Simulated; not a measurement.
# Stack of Mo2CS2 MXene under TiGe2N4, upper layer turned by 180° in a perpendicular field

Aim: how the stack of Mo2CS2 MXene under TiGe2N4, upper layer turned by 180° screens a field along its normal, and what the field does to its bands. A positive field points along +c.

Program: an electronic-structure code. Level of theory: plane-wave DFT, PBE-D3(BJ), built-in PAW, in the first sound run; inputs show where later runs differ. Results are calculated unless marked as measured.

Report form: the programs' logs are mostly left out.

**1. Set-up**

The cell holds 12 atoms: 2 S, 2 Mo, 1 C, 4 N, 2 Ge and 1 Ti. Its edges and angles: a = 3.022 Å, b = 3.022 Å, c = 63.386 Å, α = 90.0°, β = 90.0°, γ = 120.0°. Regions: layer 1: Mo2CS2 MXene, 5 atoms (2 S, 2 Mo and 1 C); layer 2: TiGe2N4, 7 atoms (4 N, 2 Ge and 1 Ti). Vacuum lies along c.

Structure file:

```xyz
12
Lattice="3.0224 0.0000 0.0000 -1.5112 2.6174 0.0000 0.0000 0.0000 63.3861" Properties=species:S:1:pos:R:3
S     0.0000    1.7450   23.6000
Mo    1.5112    0.8725   25.2984
C     0.0000    0.0000   26.4918
Mo    0.0000    1.7450   27.6853
S     1.5112    0.8725   29.3837
N     0.0000    1.7450   32.4837
Ge    0.0000    0.0000   33.0714
N     0.0000    0.0000   34.9114
Ti    0.0000    1.7450   36.1349
N     0.0000    0.0000   37.3583
Ge    0.0000    0.0000   39.1983
N     0.0000    1.7450   39.7861
```

**2. Relaxing the slab**

The starting cell is a guess, so the in-plane lattice and the atoms are relaxed first, with the slab cut off from its images along the normal.

input.yaml reads:

```yaml
crystal:
  lattice:
    - [3.022368, 0.0, 0.0]
    - [-1.511184, 2.6174474676, 0.0]
    - [0.0, 0.0, 63.3860531268]
  atoms:
    - { symbol: S, position: [0.3333333333, 0.6666666667, 0.3723216518] }
    - { symbol: Mo, position: [0.6666666667, 0.3333333333, 0.3991155277] }
    - { symbol: C, position: [0.0, 0.0, 0.4179442792] }
    - { symbol: Mo, position: [0.3333333333, 0.6666666667, 0.4367730306] }
    - { symbol: S, position: [0.6666666667, 0.3333333333, 0.4635669066] }
    - { symbol: "N", position: [0.3333333333, 0.6666666667, 0.5124735642] }
    - { symbol: Ge, position: [0.0, 0.0, 0.5217463315] }
    - { symbol: "N", position: [0.0, 0.0, 0.5507747993] }
    - { symbol: Ti, position: [0.3333333333, 0.6666666667, 0.5700759562] }
    - { symbol: "N", position: [0.0, 0.0, 0.5893771131] }
    - { symbol: Ge, position: [0.0, 0.0, 0.6184055809] }
    - { symbol: "N", position: [0.3333333333, 0.6666666667, 0.6276783482] }
  periodic: [true, true, false]
kpoints:
  mp_grid: { grid: [12, 12, 1] }
hamiltonian:
  xc: pbe
  dispersion: d3bj
scf:
  occupations: { method: fermi_dirac, width: 0.05 }
  convergence: { dr2_threshold: 1.0e-09 }
relax:
  f_tol: 0.004
  max_steps: 90
  cell: {}
output:
  write_potential: true
  write_density: true
  volumetric_format: npy
```

Run with:

```console
> dft run input.yaml --threads 4 --pin off --max-ram 12288MiB --backend cpu --events-out ev --progress --plain --runs-dir out
```

It took 5.6 min on 4 threads of Intel Xeon Platinum 8375C at 2.90GHz (Ice Lake), shared host; peak memory 1.5 GiB.

Step by step:

| step | energy less that of the first step (eV) | largest force component (eV/Å) | volume (Å³) |
| --- | --- | --- | --- |
| 1 | 0.0000 | 2.1754 | 501.44 |
| 2 | -0.2025 | 0.4798 | 521.28 |
| 3 | -0.2724 | 0.1801 | 517.20 |
| 4 | -0.2770 | 0.0995 | 517.33 |
| 5 | -0.2779 | 0.0339 | 517.57 |
| 6 | -0.2780 | 0.0287 | 517.52 |
| 7 | -0.2784 | 0.0764 | 517.14 |
| 8 | -0.1967 | 1.1118 | 510.08 |
| 9 | -0.2851 | 0.0221 | 513.61 |
| 10 | -0.2852 | 0.0059 | 513.59 |
| 11 | -0.2852 | 0.0016 | 513.58 |
| 12* | -0.2928 | 0.0017 | 513.58 |
| 13 | -0.2926 | 0.0012 | 513.92 |
| 14 | -0.2926 | 0.0004 | 513.84 |
| 15* | -0.2928 | 0.0004 | 513.84 |

Relaxation steps marked * repeat the geometry before them on a plane-wave basis chosen anew for their cell, so energy and pressure can jump there. Relaxation step 8 was tried and not accepted.

The run keeps the 6 symmetry operations that it works with, so distortions that break them were not tested.

| cell as run | before | after | change |
| --- | --- | --- | --- |
| a (Å) | 3.022 | 3.060 | +1.2 % |
| b (Å) | 3.022 | 3.060 | +1.2 % |

The atoms that moved most (Å, along periodic axes as changes of fractional coordinates times the final cell, across vacuum about the mean position):

| atom | dx | dy | dz | length |
| --- | --- | --- | --- | --- |
| N10 | 0.000 | 0.000 | -0.151 | 0.151 |
| Mo4 | 0.000 | 0.000 | 0.148 | 0.148 |
| Ge11 | 0.000 | 0.000 | -0.113 | 0.113 |
| S5 | 0.000 | 0.000 | 0.103 | 0.103 |
| C3 | 0.000 | 0.000 | 0.097 | 0.097 |
| N12 | 0.000 | 0.000 | -0.088 | 0.088 |
| S1 | 0.000 | 0.000 | 0.086 | 0.086 |
| Ti9 | 0.000 | 0.000 | -0.066 | 0.066 |

The relaxed structure:

```xyz
12
Lattice="3.0595 0.0000 0.0000 -1.5298 2.6496 0.0000 0.0000 0.0000 63.3861" Properties=species:S:1:pos:R:3
S     0.0000    1.7664   23.6863
Mo    1.5298    0.8832   25.3454
C     0.0000    0.0000   26.5888
Mo    0.0000    1.7664   27.8336
S     1.5298    0.8832   29.4862
N     0.0000    1.7664   32.4297
Ge    0.0000    0.0000   33.0530
N     0.0000    0.0000   34.9208
Ti    0.0000    1.7664   36.0692
N     0.0000    0.0000   37.2076
Ge    0.0000    0.0000   39.0849
N     0.0000    1.7664   39.6976
```

This step gave:

* energy at zero smearing: -24600.4843 eV

The lattice constant a goes from 3.022 to 3.060 Å.

**3. Single point, field 0, start network**

A sawtooth potential applies the field, turning back in the middle of the vacuum. With the dipole correction the typed value is the field outside the slab. The induced dipole is small, so the SCF threshold is tight.

The cell differs from the one that the last finished run ended in (c 63.386 → 34.011 Å).

input.yaml reads:

```yaml
crystal:
  lattice:
    - [3.0595096976, 0.0, 0.0]
    - [-1.5297548488, 2.6496131213, 0.0]
    - [0.0, 0.0, 34.0112844175]
  atoms:
    - { symbol: S, position: [0.3333333333, 0.6666666667, 0.264618057] }
    - { symbol: Mo, position: [0.6666666667, 0.3333333333, 0.3133986486] }
    - { symbol: C, position: [0.0, 0.0, 0.3499550049] }
    - { symbol: Mo, position: [0.3333333333, 0.6666666667, 0.3865554157] }
    - { symbol: S, position: [0.6666666667, 0.3333333333, 0.4351466472] }
    - { symbol: "N", position: [0.3333333333, 0.6666666667, 0.5216899181] }
    - { symbol: Ge, position: [0.0, 0.0, 0.5400161371] }
    - { symbol: "N", position: [0.0, 0.0, 0.5949349512] }
    - { symbol: Ti, position: [0.3333333333, 0.6666666667, 0.6286996802] }
    - { symbol: "N", position: [0.0, 0.0, 0.6621695693] }
    - { symbol: Ge, position: [0.0, 0.0, 0.7173667795] }
    - { symbol: "N", position: [0.3333333333, 0.6666666667, 0.735381943] }
kpoints:
  mp_grid: { grid: [18, 18, 1] }
  band_path:
    path: [[0, 0, 0], [0.5, 0, 0], [0.33333333, 0.33333333, 0], [0, 0, 0]]
    npoints: 16
hamiltonian:
  xc: pbe
  dispersion: d3bj
scf:
  occupations: { method: fermi_dirac, width: 0.02585 }
  convergence: { dr2_threshold: 1.0e-10 }
efield:
  axis: 3
  dipole_correction: true
  ramp_position: 0.97
  ramp_width: 0.06
  amplitude: 0
output:
  dos: { projected: true, e_range: [-6, 5] }
  bader: true
  write_potential: true
  write_density: true
  volumetric_format: npy
  elf: true
```

Run time: 65 s. Hardware: 4 threads; peak memory 1.3 GiB.

Numbers from this step:

```yaml
energy_at_zero_smearing: -24600.4871 eV
work_function_upper_face: 5.582 eV
work_function_lower_face: 5.091 eV
dipole_along_the_normal: -0.02197 e·Å
step_between_the_vacuum_levels: 0.4905 eV
```

Running mean over a fixed 2.7 Å (it still follows the layers) of the planar mean; the ramp of the sawtooth is left out. Table of electron's electrostatic potential energy less the Fermi level by z:

z (Å), electron's electrostatic potential energy less the Fermi level (eV) and a bar from the least value:
```
        4        5.1 #############################
        5        5.1 #############################
        6        5.1 #############################
        7        4.2 ############################
        8       -0.5 #####################
        9       -5.8 #############
       10      -12.5 ###
       11      -13.1 ##
       12      -14.4 
       13      -12.9 ##
       14      -12.0 ####
       15       -4.4 ###############
       16       -0.3 #####################
       17       -3.1 #################
       18       -7.5 ##########
       19       -8.1 ##########
       20       -6.2 ############
       21       -8.5 #########
       22       -7.8 ##########
       23       -6.2 ############
       24       -8.2 #########
       25       -6.7 ############
       26       -0.7 #####################
       27        5.1 #############################
       28        5.6 ##############################
       29        5.6 ##############################
       30        5.6 ##############################
```

The density of states has structure finer than the step of the table below, so its rows give means over 0.2 eV, whole bins alone (the curve runs from -6 to 1.99 eV). Peaks (eV: height): -5.56: 12.6, -5.06: 14.9, -4.70: 15.5, -3.11: 11.3, -2.88: 15.6, -2.17: 14.8, 0.09: 17.6.

The density of states by energy, zero at the Fermi level; means over each step:

| energy (eV) | density of states (states/eV a cell) |
| --- | --- |
| -5.8 | 4.85 |
| -5.6 | 9.37 |
| -5.4 | 7.71 |
| -5.2 | 9.12 |
| -5.0 | 9.71 |
| -4.8 | 7.88 |
| -4.6 | 12.5 |
| -4.4 | 6.28 |
| -4.2 | 5.12 |
| -4.0 | 5.29 |
| -3.8 | 5.86 |
| -3.6 | 6.04 |
| -3.4 | 6.05 |
| -3.2 | 7.47 |
| -3.0 | 8.94 |
| -2.8 | 12.1 |
| -2.6 | 7.84 |
| -2.4 | 7.65 |
| -2.2 | 9.69 |
| -2.0 | 4.52 |
| -1.8 | 5.79 |
| -1.6 | 4.24 |
| -1.4 | 3.85 |
| -1.2 | 2.84 |
| -1.0 | 1.11 |
| -0.8 | 1.46 |
| -0.6 | 1.87 |
| -0.4 | 2.04 |
| -0.2 | 4.12 |
| 0.0 | 3.81 |
| 0.2 | 7.01 |
| 0.4 | 4.95 |
| 0.6 | 3.17 |
| 0.8 | 3.77 |
| 1.0 | 2.56 |
| 1.2 | 3.36 |
| 1.4 | 6.78 |
| 1.6 | 7.74 |
| 1.8 | 5.34 |

Projected DOS per atom over height of the atomic layer and energy from the Fermi level. Layers: S Mo C Mo S N Ge N Ti N Ge N from below.

Values in states/eV, 22 rows by 12 columns, each cell a mean:
```
0.49 1.91 0.23 1.89 0.48 0.02 0.03 0.04 0.83 0.04 0.01 0.00
0.81 2.39 0.53 2.40 0.83 0.02 0.02 0.01 0.23 0.01 0.00 0.00
0.30 0.98 0.23 0.96 0.27 0.01 0.01 0.00 0.03 0.00 0.00 0.00
0.26 0.91 0.26 0.88 0.24 0.04 0.04 0.03 0.54 0.03 0.04 0.04
0.35 1.15 0.33 1.14 0.34 0.02 0.02 0.07 1.51 0.07 0.02 0.02
0.17 0.83 0.19 0.82 0.16 0.04 0.03 0.10 2.57 0.11 0.03 0.04
0.28 1.01 0.20 1.02 0.27 0.01 0.00 0.00 0.01 0.00 0.00 0.00
0.25 0.49 0.11 0.53 0.24 0.02 0.00 0.00 0.00 0.00 0.00 0.00
0.23 0.28 0.15 0.27 0.27 0.16 0.01 0.14 0.01 0.12 0.01 0.12
0.62 0.45 0.36 0.38 0.64 0.27 0.01 0.27 0.05 0.28 0.01 0.29
0.34 0.55 0.10 0.57 0.37 0.63 0.02 0.64 0.30 0.78 0.02 1.03
0.35 0.30 0.06 0.31 0.40 1.07 0.05 1.70 0.74 1.48 0.05 1.03
0.75 0.53 0.09 0.51 0.68 0.88 0.10 1.33 0.72 1.44 0.11 0.81
1.45 0.81 0.17 0.82 1.27 0.85 0.12 1.35 0.88 1.33 0.14 0.88
1.11 0.57 0.18 0.61 1.19 0.51 0.09 0.69 0.51 0.68 0.09 0.47
0.85 0.46 0.13 0.47 0.83 0.54 0.13 0.62 0.55 0.62 0.14 0.54
0.66 0.51 0.13 0.53 0.67 0.55 0.17 0.44 0.43 0.42 0.18 0.57
0.84 0.70 0.28 0.69 0.72 0.63 0.21 0.54 0.43 0.51 0.23 0.68
0.62 0.98 0.56 1.00 0.73 1.19 0.44 1.08 0.74 1.12 0.45 1.17
0.75 1.48 1.94 1.44 0.63 0.68 0.33 0.57 0.35 0.61 0.33 0.62
1.01 1.16 1.33 1.15 1.05 0.51 0.29 0.53 0.30 0.56 0.31 0.50
0.45 0.63 0.77 0.60 0.44 0.49 0.30 0.38 0.18 0.39 0.31 0.47
```
Columns: height of the atomic layer (Å) from 9 to 25.0 (not evenly spaced); rows upwards: energy from the Fermi level (eV) from -5.96 to 1.96.

The electronic bands at the labelled points (eV, zero at the Fermi level):

| point | band 49 | band 50 | band 51 | band 52 | band 53 | band 54 | band 55 | band 56 |
| --- | --- | --- | --- | --- | --- | --- | --- | --- |
| Γ | -1.47 | -1.47 | -1.21 | -0.03 | -0.03 | 0.18 | 0.18 | 0.57 |
| halfway | -2.23 | -1.87 | -1.52 | -0.40 | -0.20 | 0.36 | 0.65 | 1.31 |
| M | -2.20 | -2.00 | -1.38 | -0.27 | 0.08 | 1.25 | 1.60 | 1.89 |
| halfway | -2.17 | -1.83 | -1.25 | 0.17 | 0.52 | 0.80 | 1.50 | 1.67 |
| K | -2.12 | -1.54 | -0.27 | 0.39 | 0.52 | 0.52 | 1.17 | 1.26 |
| halfway | -2.19 | -1.65 | -1.18 | -1.10 | 0.21 | 0.29 | 1.22 | 1.24 |
| Γ | -1.47 | -1.47 | -1.21 | -0.03 | -0.03 | 0.18 | 0.18 | 0.57 |

Valence density in the ca plane at fractional y = 0.667, with atoms of S and Mo and N and Ti within 0.2 Å of it. It is the smooth field of the valence electrons, not physical close to the nuclei.

Values in e/Å³, 5 rows by 16 columns, each cell a mean:
```
0.3 0.4 0.5 0.1 0.1 0.4 0.3 0.4 0.3 0.4 0.3 0.4 0.3 0.0 0.0 0.0
0.7 0.5 0.4 0.1 0.2 0.5 0.2 0.3 0.5 0.4 0.2 0.3 0.5 0.1 0.0 0.0
4.6 1.0 0.2 0.1 1.1 1.8 0.2 0.2 4.2 1.9 0.1 0.5 2.2 0.3 0.0 0.0
5.8 1.2 0.1 0.1 1.5 2.3 0.2 0.2 5.9 2.6 0.1 0.6 2.9 0.4 0.0 0.0
1.7 0.5 0.3 0.1 0.4 0.8 0.2 0.2 1.1 0.6 0.2 0.4 0.8 0.1 0.0 0.0
```
Columns run along c (16.0 Å, from fractional 0.38 to 0.85 of the cell), rows up along a (3.1 Å). Atoms in or near the plane, at fractional coordinates: Mo at (0.39, 0.33), N at (0.52, 0.33), Ti at (0.63, 0.33), N at (0.74, 0.33).

ELF in the ca plane at fractional y = 0.667, with atoms of S and Mo and N and Ti within 0.2 Å of it. It is the smooth field of the valence electrons, not physical close to the nuclei.

Values, 5 rows by 16 columns, each cell a mean:
```
0.00 0.00 0.00 0.00 0.00 0.02 0.13 0.30 0.26 0.32 0.59 0.28 0.59 0.77 0.27 0.12
0.00 0.00 0.00 0.00 0.01 0.13 0.51 0.64 0.29 0.28 0.44 0.30 0.47 0.65 0.18 0.37
0.00 0.00 0.00 0.00 0.03 0.47 0.88 0.57 0.48 0.20 0.31 0.66 0.36 0.22 0.11 0.78
0.00 0.00 0.00 0.00 0.04 0.54 0.90 0.38 0.53 0.19 0.34 0.62 0.36 0.12 0.13 0.80
0.00 0.00 0.00 0.00 0.01 0.25 0.74 0.76 0.34 0.25 0.35 0.44 0.39 0.51 0.12 0.57
```
Columns run along c (16.0 Å, from fractional 0.05 to 0.52 of the cell), rows up along a (3.1 Å). Atoms in or near the plane, at fractional coordinates: S at (0.26, 0.33), Mo at (0.39, 0.33), N at (0.52, 0.33).

Electrostatic potential energy in the ca plane at fractional y = 0.667, with atoms of S and Mo and N and Ti within 0.2 Å of it. With pseudopotentials it is smooth inside the atoms' cores, unlike the true potential.

Ten even steps from '0' (-51 eV) to '9' (9 eV), each cell a mean:
```
99998765788888888878999999866789999889999987
99998755688888898778999999866789999989999987
98888877888876678888999999887899998777899998
85347888898731147999999997568999986434789999
63335899998500016899999982027999974222589999
53434899998500006899999981017999974222589999
74346888998720037999999996468999986434789999
98788877888875678889999999888899998767899998
```
Columns run along c (16.0 Å, from fractional 0.24 to 0.71 of the cell; values clipped at the 3rd and 97th percentile), rows up along a (3.1 Å). Atoms in or near the plane, at fractional coordinates: S at (0.26, 0.33), Mo at (0.39, 0.33), N at (0.52, 0.33), Ti at (0.63, 0.33).

The work function of the upper face is 5.58 eV.

**4. Single point, field 0.1 V/Å**

input.yaml, as its differences from that of step 3:

```diff
@@ -32,8 +32,6 @@
   dipole_correction: true
-  ramp_position: 0.97
-  ramp_width: 0.06
-  amplitude: 0
+  ramp_position: 0.9533
+  ramp_width: 0.0835
+  amplitude: 0.1
 output:
-  dos: { projected: true, e_range: [-6, 5] }
-  bader: true
   write_potential: true
@@ -41,2 +39 @@
   volumetric_format: npy
-  elf: true
```

Run time: 48 s. Hardware: 4 threads; peak memory 1.2 GiB.

The dipole is 0.0564 e·Å, 0.0784 e·Å from its value without field.

**5. Atoms held, field -0.1 V/Å**

input.yaml, as its differences from that of step 4:

```diff
@@ -34,3 +34,3 @@
   ramp_width: 0.0835
-  amplitude: 0.1
+  amplitude: -0.1
 output:
```

The job ended after 35 s (4 threads; peak memory 1.2 GiB).

The dipole is -0.100 e·Å, -0.0785 e·Å from its value without field.

**6. Atoms held, field 0.2 V/Å**

input.yaml, as its differences from that of step 5:

```diff
@@ -34,3 +34,3 @@
   ramp_width: 0.0835
-  amplitude: -0.1
+  amplitude: 0.2
 output:
```

The job ended after 34 s (4 threads; peak memory 1.2 GiB; 2.2 min of CPU time).

The dipole is 0.135 e·Å, 0.157 e·Å from its value without field.

**7. Atoms held, field -0.2 V/Å**

input.yaml, as its differences from that of step 6:

```diff
@@ -34,3 +34,3 @@
   ramp_width: 0.0835
-  amplitude: 0.2
+  amplitude: -0.2
 output:
```

Run time: 34 s. Hardware: 4 threads; peak memory 1.2 GiB; 2.2 min of CPU time.

The dipole is -0.179 e·Å, -0.157 e·Å from its value without field.

**8. Atoms held, field 0.35 V/Å**

input.yaml, as its differences from that of step 7:

```diff
@@ -32,6 +32,8 @@
   dipole_correction: true
-  ramp_position: 0.9533
-  ramp_width: 0.0835
-  amplitude: -0.2
+  ramp_position: 0.936
+  ramp_width: 0.1179
+  amplitude: 0.35
 output:
+  dos: { projected: true, e_range: [-6, 5] }
+  bader: true
   write_potential: true
@@ -39 +41,2 @@
   volumetric_format: npy
+  elf: true
```

Run time: 65 s. Hardware: 4 threads; peak memory 1.3 GiB.

The dipole is 0.252 e·Å, 0.274 e·Å from its value without field.

**9. Response, atoms held**

This step: plane-wave DFT, PBE-D3(BJ), built-in PAW; response to a field along the normal, atoms held.

The dipoles give the slope, and the difference of two potentials shows where the field is screened.

Numbers from this step:

- equivalent conductor thickness p/(ε₀AE): 17.51 Å
- distance between the outer atoms: 16.01 Å

The dipole of the cell by applied field:

| applied field (V/Å) | dipole of the cell (e·Å) |
| --- | --- |
| -0.200 | -0.179 |
| -0.100 | -0.100 |
| 0.000 | -0.0220 |
| 0.100 | 0.0564 |
| 0.200 | 0.135 |
| 0.350 | 0.252 |

Local field over the applied field, running mean. From the potentials at -0.1 and 0.1 V/Å; running mean over 2.5 Å. Local field over applied field against z:

| z (Å) | local field over applied field |
| --- | --- |
| 4.5 | 0.999 |
| 5.0 | 0.997 |
| 5.5 | 0.990 |
| 6.0 | 0.970 |
| 6.5 | 0.920 |
| 7.0 | 0.815 |
| 7.5 | 0.658 |
| 8.0 | 0.480 |
| 8.5 | 0.299 |
| 9.0 | 0.154 |
| 9.5 | 0.0696 |
| 10.0 | 0.0282 |
| 10.5 | 0.0137 |
| 11.0 | 0.0149 |
| 11.5 | 0.0100 |
| 12.0 | 1.2e-4 |
| 12.5 | 0.00175 |
| 13.0 | 4.8e-4 |
| 13.5 | -7.4e-4 |
| 14.0 | -5.9e-4 |
| 14.5 | 0.00164 |
| 15.0 | 0.00585 |
| 15.5 | 0.0121 |
| 16.0 | 0.0171 |
| 16.5 | 0.0195 |
| 17.0 | 0.0183 |
| 17.5 | 0.0132 |
| 18.0 | 0.00678 |
| 18.5 | 3.1e-4 |
| 19.0 | -0.00406 |
| 19.5 | -0.00577 |
| 20.0 | -0.00513 |
| 20.5 | 0.00724 |
| 21.0 | 0.0128 |
| 21.5 | 0.0280 |
| 22.0 | 0.0540 |
| 22.5 | 0.0899 |
| 23.0 | 0.110 |
| 23.5 | 0.122 |
| 24.0 | 0.140 |
| 24.5 | 0.175 |
| 25.0 | 0.259 |
| 25.5 | 0.393 |
| 26.0 | 0.567 |
| 26.5 | 0.732 |
| 27.0 | 0.870 |
| 27.5 | 0.950 |
| 28.0 | 0.983 |
| 28.5 | 0.995 |
| 29.0 | 0.998 |
| 29.5 | 1.000 |

The induced electron density oscillates, so the rows of the table below give means over windows of 1 Å about each position, cut where the curve ends. Its maxima inside the range that stand out by 2 % of the span (Å: e/Å³ per V/Å): 8.1: 0.00365, 9.1: 0.00122, 10.6: 0.00128, 11.6: 6.7e-5, 13.9: 1.3e-4, 17.0: 1.5e-4, 21.0: 1.6e-4, 21.8: 0.00148, 22.8: 3.8e-5, 24.1: 0.00177, 25.1: -5.9e-4. Its minima: 8.8: 0.00103, 10.1: -9.2e-4, 11.2: -3.7e-4, 13.3: -8.5e-5, 15.6: -1.9e-4, 20.7: -1.8e-4, 21.4: -0.00146, 22.5: -0.00173, 23.4: -9.7e-4, 24.8: -0.00177, 25.8: -0.00381.

Electrons, planar mean, per unit field. The induced electron density by z; means over each step:

| z (Å) | induced electron density (e/Å³ per V/Å) |
| --- | --- |
| 5 | 1.8e-5 |
| 6 | 1.6e-4 |
| 7 | 0.00116 |
| 8 | 0.00311 |
| 9 | 0.00114 |
| 10 | -4.1e-4 |
| 11 | 3.0e-4 |
| 12 | 4.1e-5 |
| 13 | -3.9e-5 |
| 14 | 5.7e-5 |
| 15 | -8.9e-5 |
| 16 | -1.0e-4 |
| 17 | 1.0e-4 |
| 18 | 6.1e-5 |
| 19 | 7.1e-5 |
| 20 | -4.4e-5 |
| 21 | -4.2e-4 |
| 22 | 1.4e-5 |
| 23 | -6.5e-4 |
| 24 | 7.3e-4 |
| 25 | -0.00128 |
| 26 | -0.00306 |
| 27 | -7.7e-4 |
| 28 | -9.0e-5 |
| 29 | -8.0e-6 |

By hand: between -0.1 and 0.1 V/Å the dipole changes by 0.1569 e·Å, a slope of 0.7844 e·Å²/V. A perfect conductor of thickness t has p = ε₀AEt, so t = 180.95 × 0.7844 / 8.107 = 17.51 Å (e/ε₀ = 180.95 V·Å, A in Å²).

The induced dipole is that of a conductor 17.51 Å thick.

(Part 1 of 2 ends here.)

[Logs are printed without paths, hosts, clocks, repeated set-up lines and the standing remarks that a program may print on its own settings, such as how far it seeks lower states.]

[Hosts, paths, dates, database ids (printed as entryN), source tags and the programs' standing remarks are cut or masked in the printed files.]

[Maps of the electrostatic potential energy from the program leave out the sawtooth potential of an applied field or a dipole correction, so their vacuum need not be flat; planar profiles and work functions include it.]

[The density of states shown here was stored with 400 of the rows of the run's finer table, so its peaks can read low, often by over a quarter, or be missed, and its means over a window can be off by a tenth or more.]
